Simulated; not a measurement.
## SrPbSe3 (model cell, started as cubic perovskite with Pb in the octahedra), mode at q = (0, -0.5, -0.5) of 90.1i cm⁻¹, pattern of space group no. 51: energy from the parent against largest atomic shift, fitted and tested on a withheld row

System: SrPbSe3 (model cell, started as cubic perovskite with Pb in the octahedra), mode at q = (0, -0.5, -0.5) of 90.1i cm⁻¹, pattern of space group no. 51, 2 Sr, 2 Pb and 6 Se in the cell. Cell as run: a = 5.458, b = 7.718, c = 7.718 Å, angles 90.0, 90.0, 90.0°, 10 atoms. From the study “SrPbSe3 (model cell, started as cubic perovskite with Pb in the octahedra): following an unstable mode”.

Method: DFT PBE, scalar-relativistic, plane waves, PAW; PAW set soft_1. Settings shared by all rows: cutoff 420 eV, Methfessel-Paxton occupations, smearing width 0.2 eV. Each path keeps the symmetry of its pattern, so a lower phase may lie along a pattern not tried. Spin-orbit coupling is left out, which can matter for the heavy elements here. A phonon run warned that its eigensolver left some bands unconverged in a pass. The starting cell was built on a prototype and not taken from a measurement, so the phase need not exist.

The table, with one value held back:

```csv
largest atomic shift (Å),energy from the parent (meV/atom)
0,0.00
0.04,-0.44
0.08,?
0.14,-5.14
0.22,-11.97
0.32,-22.78
0.45,-36.10
0.6,-37.22
```

Q: Fit the rows given and predict the energy from the parent at largest atomic shift = 0.08 Å.

**Law.** Measured from the parent, where it is zero, the energy is expanded in even powers of the amplitude, as for a mode whose two signs are alike. In symbols, E = c2 u² + c4 u⁴ + c6 u⁶, with energy from the parent in meV/atom.

**Fit.** Least squares on 6 rows gives c2 = -267.008, c4 = 418.498 and c6 = 99.9444.

```csv
largest atomic shift (Å),computed,fit,computed − fit
0.04,-0.44,-0.426,-0.014
0.14,-5.14,-5.072,-0.068
0.22,-11.97,-11.931,-0.039
0.32,-22.78,-22.846,0.066
0.45,-36.10,-36.078,-0.022
0.6,-37.22,-37.223,0.003
```

The quadratic term is negative, so the parent is unstable along this mode; the fit's minimum lies at u = 0.538 Å, 39.8 meV/atom down.

**Prediction.** At largest atomic shift = 0.08 Å the law predicts -1.692 meV/atom. The computed value is -1.73 meV/atom, 0.038 below the prediction. The row lies between fitted rows, so this is an interpolation. The miss is about equal to the rms residual of the fit, 0.043.

Measured cost of this study's runs, whether or not they are used above (PBE, SrPbSe3, cutoff 420 eV), all on 4 threads of Arm Neoverse V1, shared host:

| run | atoms | k-mesh | q-mesh | runs | wall time |
| --- | --- | --- | --- | --- | --- |
| SCF | 5 | 4×4×4 | – | 1 | 1.7 s |
| cell relaxation | 5 | 8×8×8 | – | 3 | 15 to 20 s each |
| DFPT phonons | 5 | 8×8×8 | – | 1 | 2.4 min |
| DFPT phonons | 5 | 8×8×8 | 2×2×2 | 1 | 11 min |
| SCF | 10 | 8×6×6 | – | 10 | 28 to 61 s each |

[Logs are printed without paths, hosts, clocks, repeated set-up lines and the standing remarks that a program may print on its own settings, such as how far it seeks lower states.]

[Hosts, paths, dates, database ids (printed as entryN), source tags and the programs' standing remarks are cut or masked in the printed files.]
